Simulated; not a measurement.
# Offsets and T(E) for CaO/NaH, part 3 of 3

Is the second crystal in CaO/NaH a barrier for electrons, for holes, or both? The lead is CaO rock salt(001) and the layer set into it NaH rock salt(001), on a common net of side 3.422 Å (+0.2 % and +0.0 % against typed lattice constants near PBE's). Layer spacings come from each crystal relaxed along the normal on that net, and the joins take the mean spacing. The first steps treat the bulk crystals alone. r2SCAN has lattice constants of its own, so the true strain differs.

r2SCAN DFT, plane waves, PAW files (the session's first sound run).

So far. Step 9 (Transmission through the layer, stack CaO 8 / NaH 7 …): At the listed wavevectors the lead's channels close after +0.00 eV and open again at +4.20 eV (grid energies). At +4.40 eV, 0.2 eV over the upper of these grid energies, the mean transmission is 8.1e-19, and at -0.20 eV it is 0.057. In the worse lead the potential repeats within 1.5 meV, which the program lets pass. Step 11 (Band offsets): The valence offset is -0.20 eV.

## 13. Relaxation

This step: r2SCAN DFT, plane waves, PAW files.

The stack is relaxed at a fixed cell, since the spacings at the joins were only estimated. The total length stays as laid. The atoms in the middle of the lead are held.

input.yaml

```yaml
crystal:
  lattice:
    - [3.422, 0.0, 0.0]
    - [0.0, 3.422, 0.0]
    - [1.711, 1.711, 35.7895581803]
  atoms:
    - { symbol: O, position: [0.0, 0.0, 0.0] }
    - { symbol: Ca, position: [0.5, 0.5, 0.0] }
    - { symbol: O, position: [0.4666678699, 0.4666678699, 0.0666642603] }
    - { symbol: Ca, position: [-0.0333321301, -0.0333321301, 0.0666642603] }
    - { symbol: O, position: [-0.0666642603, -0.0666642603, 0.1333285205] }
    - { symbol: Ca, position: [0.4333357397, 0.4333357397, 0.1333285205] }
    - { symbol: O, position: [0.4000036096, 0.4000036096, 0.1999927808] }
    - { symbol: Ca, position: [-0.0999963904, -0.0999963904, 0.1999927808] }
[... 18 atom lines left out ...]
    - { symbol: H, position: [0.0666681277, 0.0666681277, 0.8666637446] }
    - { symbol: Na, position: [-0.4333318723, -0.4333318723, 0.8666637446] }
    - { symbol: H, position: [-0.4666665807, -0.4666665807, 0.9333331614] }
    - { symbol: Na, position: [0.0333334193, 0.0333334193, 0.9333331614] }
kpoints:
  mp_grid: { grid: [8, 8, 1] }
scf:
  occupations: { method: fixed }
  max_iter: 120
hamiltonian:
  xc: r2scan
relax:
  f_tol: 0.03
  max_steps: 40
  constraints: [{ sites: [2, 3, 4, 5, 6, 7, 8, 9, 10, 11, 12, 13] }]
output:
  forces: true
```

Started as:

```
$ dft run input.yaml --threads 4 --pin off --max-ram 10240MiB --backend cpu --events-out ev --progress --plain --runs-dir out
```

It took 2.7 min on 4 threads of Arm Neoverse V1, shared host; peak memory 2.7 GiB; 11 min of CPU time.

Step by step:

```
step  energy less that of the first step (eV)  largest force component (eV/Å)
   1                                   0.0000                          0.1469
   2                                   0.0233                          0.2905
   3                                  -0.0067                          0.0559
   4                                  -0.0050                          0.1441
   5                                  -0.0071                          0.0031
```

Relaxation steps 2, 4 were tried and not accepted.

The atoms that moved most (Å):

```
atom     dx     dy      dz  length
 Ca2  0.000  0.000   0.022   0.022
Ca16  0.000  0.000  -0.022   0.022
  O1  0.000  0.000   0.022   0.022
 O15  0.000  0.000  -0.022   0.022
 H17  0.000  0.000   0.020   0.020
 H29  0.000  0.000  -0.020   0.020
Na30  0.000  0.000   0.011   0.011
Na18  0.000  0.000  -0.011   0.011
```

The relaxed structure:

```cif
data_structure
_symmetry_space_group_name_H-M 'P 1'
_symmetry_Int_Tables_number 1
_cell_length_a 3.4220
_cell_length_b 3.4220
_cell_length_c 35.8713
_cell_angle_alpha 87.266
_cell_angle_beta 87.266
_cell_angle_gamma 90.000
_cell_volume 419.10
loop_
_atom_site_label
_atom_site_type_symbol
_atom_site_fract_x
_atom_site_fract_y
_atom_site_fract_z
_atom_site_occupancy
O1 O 0.99970 0.99970 0.00061 1
Ca2 Ca 0.49969 0.49969 0.00062 1
O3 O 0.46667 0.46667 0.06666 1
Ca4 Ca 0.96667 0.96667 0.06666 1
O5 O 0.93334 0.93334 0.13333 1
Ca6 Ca 0.43334 0.43334 0.13333 1
O7 O 0.40000 0.40000 0.19999 1
Ca8 Ca 0.90000 0.90000 0.19999 1
O9 O 0.86667 0.86667 0.26666 1
Ca10 Ca 0.36667 0.36667 0.26666 1
O11 O 0.33334 0.33334 0.33332 1
Ca12 Ca 0.83334 0.83334 0.33332 1
O13 O 0.80001 0.80001 0.39999 1
Ca14 Ca 0.30001 0.30001 0.39999 1
O15 O 0.26698 0.26698 0.46604 1
Ca16 Ca 0.76698 0.76698 0.46603 1
H17 H 0.73307 0.73307 0.53386 1
Na18 Na 0.23349 0.23349 0.53302 1
H19 H 0.20002 0.20002 0.59996 1
Na20 Na 0.69995 0.69995 0.60009 1
H21 H 0.66665 0.66665 0.66670 1
Na22 Na 0.16668 0.16668 0.66665 1
H23 H 0.13334 0.13334 0.73332 1
Na24 Na 0.63334 0.63334 0.73332 1
H25 H 0.60002 0.60002 0.79995 1
Na26 Na 0.10000 0.10000 0.80000 1
H27 H 0.06666 0.06666 0.86669 1
Na28 Na 0.56672 0.56672 0.86656 1
H29 H 0.53361 0.53361 0.93279 1
Na30 Na 0.03319 0.03319 0.93363 1
```

Numbers from this step:

| Quantity | Value |
| --- | --- |
| free energy | -29688.3956 eV |
| Fermi energy | 4.160 eV |

The largest force component on a free atom ends at 0.0031 eV/Å.

## 14. T(E) with relaxed joins, stack CaO 8 / NaH 7, barrier thickness 16.7 Å

This step: r2SCAN DFT, plane waves, PAW files; ballistic transmission by layer matching, the first crystal as both leads.

T(E) again on the relaxed positions.

input.yaml

```yaml
crystal:
  lattice:
    - [3.422, 0.0, 0.0]
    - [0.0, 3.422, 0.0]
    - [1.711, 1.711, 35.7895581803]
  atoms:
    - { symbol: O, position: [-0.0003030255, -0.0003030255, 0.0006089789] }
    - { symbol: Ca, position: [0.4996923897, 0.4996923897, 0.0006177506] }
    - { symbol: O, position: [0.4666678699, 0.4666678699, 0.0666642603] }
    - { symbol: Ca, position: [-0.0333321301, -0.0333321301, 0.0666642603] }
    - { symbol: O, position: [-0.0666642603, -0.0666642603, 0.1333285205] }
    - { symbol: Ca, position: [0.4333357397, 0.4333357397, 0.1333285205] }
    - { symbol: O, position: [0.4000036096, 0.4000036096, 0.1999927808] }
    - { symbol: Ca, position: [-0.0999963904, -0.0999963904, 0.1999927808] }
[... 18 atom lines left out ...]
    - { symbol: H, position: [0.0666558772, 0.0666558772, 0.8666926747] }
    - { symbol: Na, position: [-0.4332765964, -0.4332765964, 0.8665585465] }
    - { symbol: H, position: [-0.4663918322, -0.4663918322, 0.9327881624] }
    - { symbol: Na, position: [0.0331866459, 0.0331866459, 0.9336313362] }
kpoints:
  mp_grid: { grid: [8, 8, 1] }
scf:
  occupations: { method: fixed }
  max_iter: 120
hamiltonian:
  xc: r2scan
output:
  eigenvalues: true
  dos: null
  transmission:
    leads: [[6, 8]]
    kpoints: [[0.0, 0.0]]
    e_range: [-1.5, 6.1]
    de: 0.1
  write_potential: true
  write_density: true
  volumetric_format: npy
checkpoint:
  write: relaxed.run
  compress: false
  write_wavefunctions: false
```

Elapsed: 57 s, on 4 threads; peak memory 2.7 GiB.

This step gave:

| Property | Result |
| --- | --- |
| gap on the k-mesh | 4.222 eV |
| potential step in the lower lead | 3.6 meV |

One spin. Transmission, mean over the listed wavevectors against energy, zero at the highest filled level on the SCF mesh:

```
energy (eV)  transmission, mean over the listed wavevectors
      -1.50                                          0.0773
      -1.20                                           0.824
      -1.00                                           0.389
      -0.70                                           0.457
      -0.50                                           1.000
      -0.20                                           0.224
       0.00                                           0.120
       0.10                                               0
       0.30                                               0
       0.60                                               0
       0.90                                               0
       1.10                                               0
       1.40                                               0
       1.60                                               0
       1.90                                               0
       2.20                                               0
       2.40                                               0
       2.70                                               0
       3.00                                               0
       3.20                                               0
       3.50                                               0
       3.70                                               0
       4.00                                               0
       4.30                                               0
       4.50                                               0
       4.80                                               0
       5.10                                               0
       5.30                                               0
       5.60                                           0.975
       5.80                                           0.988
       6.10                                           0.993
```

At the listed wavevectors the lead's channels close after +0.00 eV and open again at +4.20 eV (grid energies). At +4.40 eV, 0.2 eV over the upper of these grid energies, the mean transmission is 5.1e-19, and at -0.20 eV it is 0.22. In the worse lead the potential repeats within 3.6 meV, which the program lets pass.

## 15. Band offsets on the relaxed joins

This step: Band offsets by the line-up of averaged potentials, r2SCAN DFT, plane waves, PAW files.

The spacings at the joins set the interface dipole, so the alignment is repeated on the relaxed stack.

align.yaml

```yaml
offset:
  left: { bulk: { run: CaO.run }, window: [6.561, 11.333], period: 2.3859 }
  right: { bulk: { run: NaH.run }, window: [24.456, 29.228], period: 2.3861 }
  interface: { run: relaxed.run, axis: 3 }
```

Started as:

```
$ dft align-bands align.yaml -- --threads 4 --pin off
```

Run time: 0.09 s. Hardware: 4 threads.

This step gave:

| Quantity | Value |
| --- | --- |
| valence-band offset | -0.05412 eV |
| conduction-band offset | 0.1674 eV |
| line-up of the mean potentials | 3.944 eV |
| climb of the potential across the left window | -7.46e-4 eV |
| climb of the potential across the right window | -0.007164 eV |

The valence offset is -0.05 eV. Inside the windows the averaged potential varies by 0.0098 eV at most, within the program's limit of 0.03 eV. By hand: the valence edge lies +3.515 eV from the mean potential in the first crystal and -0.483 eV in the second, and the means differ by +3.944 eV across the join, so the offset is (-0.483) − (+3.515) + (+3.944) = -0.054 eV.

## 16. A check of the settings: kpoints.mp_grid.shift = [0.5, 0.5, 0.0]

This step: r2SCAN DFT, plane waves, PAW files; ballistic transmission by layer matching, the first crystal as both leads; changed: kpoints.mp_grid.shift = [0.5, 0.5, 0.0].

System of this step: CaO (8) / NaH (2). The cell holds 20 atoms: 8 O, 8 Ca, 2 H and 2 Na. Its edges and angles: a = 3.422 Å, b = 3.422 Å, c = 23.859 Å, α = 90.0°, β = 90.0°, γ = 90.0°. Regions: 0: CaO, 16 atoms (8 O and 8 Ca); 1: NaH, 4 atoms (2 H and 2 Na). The structure's axis is c.

This run repeats an earlier one, its twin (the barrier run, CaO 8 / NaH 2), with one setting changed (kpoints.mp_grid.shift; files written aside). It is meant to test whether the SCF mesh is converged. Where the input is shown as a difference, that is against the step before, not the twin.

input.yaml

```yaml
crystal:
  lattice:
    - [3.422, 0.0, 0.0]
    - [0.0, 3.422, 0.0]
    - [0.0, 0.0, 23.8592133158]
  atoms:
    - { symbol: O, position: [0.0, 0.0, 0.0] }
    - { symbol: Ca, position: [0.5, 0.5, 0.0] }
    - { symbol: O, position: [0.5, 0.5, 0.099998453] }
    - { symbol: Ca, position: [0.0, 0.0, 0.099998453] }
    - { symbol: O, position: [0.0, 0.0, 0.199996906] }
    - { symbol: Ca, position: [0.5, 0.5, 0.199996906] }
    - { symbol: O, position: [0.5, 0.5, 0.299995359] }
    - { symbol: Ca, position: [0.0, 0.0, 0.299995359] }
    - { symbol: O, position: [0.0, 0.0, 0.399993812] }
    - { symbol: Ca, position: [0.5, 0.5, 0.399993812] }
    - { symbol: O, position: [0.5, 0.5, 0.499992265] }
    - { symbol: Ca, position: [0.0, 0.0, 0.499992265] }
    - { symbol: O, position: [0.0, 0.0, 0.599990718] }
    - { symbol: Ca, position: [0.5, 0.5, 0.599990718] }
    - { symbol: O, position: [0.5, 0.5, 0.699989171] }
    - { symbol: Ca, position: [0.0, 0.0, 0.699989171] }
    - { symbol: H, position: [0.0, 0.0, 0.7999914915] }
    - { symbol: Na, position: [0.5, 0.5, 0.7999914915] }
    - { symbol: H, position: [0.5, 0.5, 0.8999976795] }
    - { symbol: Na, position: [0.0, 0.0, 0.8999976795] }
kpoints:
  mp_grid: { grid: [8, 8, 1], shift: [0.5, 0.5, 0.0] }
scf:
  occupations: { method: fixed }
  max_iter: 120
hamiltonian:
  xc: r2scan
output:
  eigenvalues: true
  transmission:
    leads: [[6, 8]]
    kpoints: [[0.0, 0.0]]
    e_range: [-1.5, 6.1]
    de: 0.1
  write_potential: true
  write_density: true
  volumetric_format: npy
```

Started as:

```
$ dft run input.yaml --threads 4 --pin off --max-ram 10240MiB --backend cpu --events-out ev --progress --plain --runs-dir out
```

It took 17 s on 4 threads; peak memory 1.4 GiB; 64 s of CPU time.

This step gave:

* free energy: -22162.7110 eV
* Fermi energy: 5.944 eV
* gap on the k-mesh: 4.382 eV
* potential step in the lower lead: 1.5 meV

One spin. The transmission, mean over the listed wavevectors by energy, zero at the highest filled level on the SCF mesh:

```
energy (eV)  transmission, mean over the listed wavevectors
      -1.50                                          0.0814
      -1.20                                          0.0724
      -1.00                                           0.191
      -0.70                                           0.386
      -0.50                                           0.543
      -0.20                                           0.805
       0.00                                           0.969
       0.10                                               0
       0.30                                               0
       0.60                                               0
       0.90                                               0
       1.10                                               0
       1.40                                               0
       1.60                                               0
       1.90                                               0
       2.20                                               0
       2.40                                               0
       2.70                                               0
       3.00                                               0
       3.20                                               0
       3.50                                               0
       3.70                                               0
       4.00                                               0
       4.30                                          4.1e-6
       4.50                                          1.3e-5
       4.80                                          3.1e-5
       5.10                                          4.9e-5
       5.30                                          5.9e-5
       5.60                                           0.907
       5.80                                           0.972
       6.10                                           0.990
```

The mean transmission between -1.50 and +6.10 eV is 0.175 against 0.182 in the twin: a change of -4 %, at 0.75 times the CPU time.

## 17. A repeat with changed settings

This step: r2SCAN DFT, plane waves, PAW files; ballistic transmission by layer matching, the first crystal as both leads; changed: hamiltonian.pseudopotentials = {"kind": "paw", "source": "jth"}, scf.lower_state_search = "light".

This run repeats an earlier one, its twin (the barrier run, CaO 8 / NaH 2), with three settings changed (scf.lower_state_search, hamiltonian.pseudopotentials.kind, hamiltonian.pseudopotentials.source; files written aside). It is meant to test how the run responds and how much rests on the atomic datasets. Where the input is shown as a difference, that is against the step before, not the twin.

Changes to input.yaml since step 16:

```diff
@@ -27,3 +27,3 @@
 kpoints:
-  mp_grid: { grid: [8, 8, 1], shift: [0.5, 0.5, 0.0] }
+  mp_grid: { grid: [8, 8, 1] }
 scf:
@@ -31,4 +31,6 @@
   max_iter: 120
+  lower_state_search: light
 hamiltonian:
   xc: r2scan
+  pseudopotentials: { kind: paw, source: jth }
 output:
```

Run time: 3 min. Hardware: 4 threads; peak memory 6.5 GiB.

This step gave:

* free energy: -22160.8052 eV
* Fermi energy: 6.002 eV
* gap on the k-mesh: 4.206 eV

One spin. Transmission, mean over the listed wavevectors against energy, zero at the highest filled level on the SCF mesh:

```
energy (eV)  transmission, mean over the listed wavevectors
      -1.50                                          0.0820
      -1.20                                          0.0945
      -1.00                                           0.214
      -0.70                                           0.417
      -0.50                                           0.580
      -0.20                                           0.846
      -0.10                                           0.931
       0.00                                               0
       0.10                                               0
       0.30                                               0
       0.60                                               0
       0.90                                               0
       1.10                                               0
       1.40                                               0
       1.60                                               0
       1.90                                               0
       2.20                                               0
       2.40                                               0
       2.70                                               0
       3.00                                               0
       3.20                                               0
       3.50                                               0
       3.70                                               0
       4.00                                               0
       4.30                                          4.9e-6
       4.50                                          1.4e-5
       4.80                                          3.0e-5
       5.10                                          4.5e-5
       5.30                                          5.3e-5
       5.60                                           0.918
       5.80                                           0.973
       6.10                                           0.988
```

The mean transmission between -1.50 and +6.10 eV is 0.171 against 0.182 in the twin: a change of -6 %, at 8.2 times the CPU time.

## 18. What came out

```yaml
valence_band_offset_barrier_less_lead: -0.202 eV
conduction_band_offset_barrier_less_lead: 0.0195 eV
valence_band_offset_relaxed_joins: -0.0541 eV
conduction_band_offset_relaxed_joins: 0.167 eV
```

**Reading.** On joins as laid the valence offset is -0.20 eV and the conduction offset +0.02 eV. One of the offsets is close to zero. Relaxing the joins leaves the cell's gap unchanged within 5 meV. The offsets join the lowest edges, whatever their valley, so carriers of one wavevector can meet a higher barrier. On relaxed joins the offsets are -0.05 and +0.17 eV, of the same type. r2SCAN still narrows gaps, if less than LDA and GGA do, and that error enters the offsets. The transmission is the mean over the listed wavevectors alone, without spin-orbit coupling.

[Logs are printed without paths, hosts, clocks, repeated set-up lines and the standing remarks that a program may print on its own settings, such as how far it seeks lower states.]

[Hosts, paths, dates, database ids (printed as entryN), source tags and the programs' standing remarks are cut or masked in the printed files.]
